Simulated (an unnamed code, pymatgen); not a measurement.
# What cell gives these lines?

A single-phase powder gives the lines below with neutrons of λ = 1 Å. It contains Mo, Mn and Al.

The pattern is calculated, not measured: kinematic powder neutron diffraction, constant wavelength, bound coherent scattering lengths of natural elements, Lorentz factor 1/(sin² θ cos θ), nuclear scattering alone (pymatgen; isotropic B of 0.67 Å² (Mo), 1.06 Å² (Mn) and 1.36 Å² (Al)). Listed are lines of intensity 1 or more between 0° and 45°.

```tsv
2θ (°)	d (Å)	I
6.619	8.6606	100.0
13.261	4.3303	1.1
14.096	4.0749	8.6
16.951	3.3925	6.6
19.948	2.8869	1.6
21.582	2.6705	32.4
21.830	2.6406	2.2
23.800	2.4248	21.4
25.642	2.2532	11.9
26.511	2.1806	5.7
26.704	2.1651	1.0
27.140	2.1310	8.3
27.598	2.0963	4.2
28.412	2.0374	10.3
28.973	1.9988	15.8
31.973	1.8155	7.8
32.699	1.7762	1.3
33.221	1.7491	3.0
34.287	1.6962	1.1
35.461	1.6418	1.4
36.757	1.5858	16.9
37.348	1.5616	3.7
40.534	1.4434	5.7
42.705	1.3732	14.4
42.734	1.3724	8.3
43.959	1.3359	1.5
44.506	1.3203	3.9
```

Q: What are the crystal system, the lattice parameters and the possible space groups?

A cell with orthorhombic axes accounts for every line: 1/d² = h²/a² + k²/b² + l²/c². Least squares over the listed lines gives 1/a² = 0.140081, 1/b² = 0.056891 and 1/c² = 0.003333 Å⁻².

| 2θ (°) | 1/d² obs | hkl | 1/d² calc |
| --- | --- | --- | --- |
| 6.619 | 0.01333 | 002 | 0.01333 |
| 13.261 | 0.05333 | 004 | 0.05333 |
| 14.096 | 0.06022 | 011 | 0.06022 |
| 16.951 | 0.08689 | 013 | 0.08689 |
| 19.948 | 0.11999 | 006 | 0.11999 |
| 21.582 | 0.14022 | 015 | 0.14022 |
| 21.830 | 0.14342 | 101 | 0.14341 |
| 23.800 | 0.17008 | 103 | 0.17008 |
| 25.642 | 0.19697 | 110 | 0.19697 |
| 26.511 | 0.21030 | 112 | 0.21030 |
| 26.704 | 0.21332 | 008 | 0.21332 |
| 27.140 | 0.22021 | 017 | 0.22021 |
| 27.598 | 0.22756 | 020 | 0.22756 |
| 28.412 | 0.24090 | 022 | 0.24090 |
| 28.973 | 0.25030 | 114 | 0.25030 |
| 31.973 | 0.30340 | 107 | 0.30340 |
| 32.699 | 0.31696 | 116 | 0.31696 |
| 33.221 | 0.32687 | 019 | 0.32687 |

(The table shows the first 18 lines; the rest index alike.) Cell: a = 2.6718 Å, b = 4.1926 Å, c = 17.3211 Å; volume 194.0 Å³. The axes may be named in another order, which changes the symbols below.

All indices obey h+k+l=2n, so the lattice is body-centred (I). The space group sets no further condition on zones or rows. Absences alone leave I222, I2_12_12_1, I2mm, Im2m, Imm2 and Immm; intensities must choose among them.

The lines alone don't give the cell's content. In the model, 2 formula units of Mn2Al4Mo fill the cell, 13.9 Å³ a site, density 5.37 g/cm³.

The structure behind the pattern is Mn₂Al₄Mo in Immm (no. 71):

| site | atom | x | y | z |
| --- | --- | --- | --- | --- |
| 2d | Mo | 0 | 1/2 | 0 |
| 4i | Mn | 1/2 | 1/2 | 0.2953 |
| 4j | Al | 1/2 | 0 | 0.0726 |
| 4i | Al | 1/2 | 1/2 | 0.1549 |

The structure is made up (other elements in a known structure type) and was relaxed with DFT (PBEsol) in that symmetry; it need not be stable.

What the underlying runs cost (Mn2Al4Mo), all on 4 threads of Arm Neoverse V1, shared host:

| program | run | level | atoms | k-mesh | cutoff | wall time |
| --- | --- | --- | --- | --- | --- | --- |
| pymatgen | neutron powder pattern | – | – | – | – | 1.5 s |
| unnamed code | cell relaxation | PBEsol, spin-polarised | 7 | 10×10×10 | 420 eV | 6.7 min |

[Logs are printed without paths, hosts, clocks, repeated set-up lines and the standing remarks that a program may print on its own settings, such as how far it seeks lower states.]

[A formula made up here can match a known compound.]
